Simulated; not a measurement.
# Calculated records

```
Current across vacuum gaps: Be(0001) / 3.5 Å vacuum / Be(0001) and others
1.0
     2.28660    0.00000    0.00000
    -1.14330    1.98025    0.00000
     0.00000    0.00000   64.08290
Be
28
Direct
  0.33333 0.66667 0.10923
  0.66667 0.33333 0.13719
  0.33333 0.66667 0.16515
  0.66667 0.33333 0.19311
  0.33333 0.66667 0.22107
  0.66667 0.33333 0.24903
  0.33333 0.66667 0.27698
  0.66667 0.33333 0.30494
  0.33333 0.66667 0.33290
  0.66667 0.33333 0.36086
  0.33333 0.66667 0.38882
  0.66667 0.33333 0.41677
  0.33333 0.66667 0.44473
  0.66667 0.33333 0.47269
  0.66667 0.33333 0.52731
  0.33333 0.66667 0.55527
  0.66667 0.33333 0.58323
  0.33333 0.66667 0.61118
  0.66667 0.33333 0.63914
  0.33333 0.66667 0.66710
  0.66667 0.33333 0.69506
  0.33333 0.66667 0.72302
  0.66667 0.33333 0.75097
  0.33333 0.66667 0.77893
  0.66667 0.33333 0.80689
  0.33333 0.66667 0.83485
  0.66667 0.33333 0.86281
  0.33333 0.66667 0.89077
# method: plane-wave DFT, PBE, PAW files; density and current solved under bias between two reservoirs (Landauer), atoms on ideal sites
# program: unnamed code
# settings of one run: cutoff 420 eV, 10×10×1 k-mesh, Fermi-Dirac occupations, smearing width 0.1 eV, left face Be(0001), right face Be(0001), gap 3.5 A, plane to plane
# cost: 4 runs, 2.7 min in all on 8 threads of Intel Xeon Platinum 8488C (Sapphire Rapids), shared host (the runs of this entry)
# notes: The program’s warnings: xc potential rough in thin density.
# I/V at 0.25 V, gap 3.5 Å: 0.02748 G0 per cell
# I/V at 0.25 V, gap 4.5 Å: 0.001403 G0 per cell
# I/V at 0.25 V, gap 5.5 Å: 6.31e-5 G0 per cell
# I/V at 0.25 V, gap 6.5 Å: 2.88e-6 G0 per cell
# decay constant β over all gaps: 3.06 Å⁻¹
# decay constant β between the two widest gaps: 3.09 Å⁻¹
# apparent barrier ħ²β²/8m from the widest gaps: 9.07 eV
```

[Logs are printed without paths, hosts, clocks, repeated set-up lines and the standing remarks that a program may print on its own settings, such as how far it seeks lower states.]

[Hosts, paths, dates, database ids (printed as entryN), source tags and the programs' standing remarks are cut or masked in the printed files.]
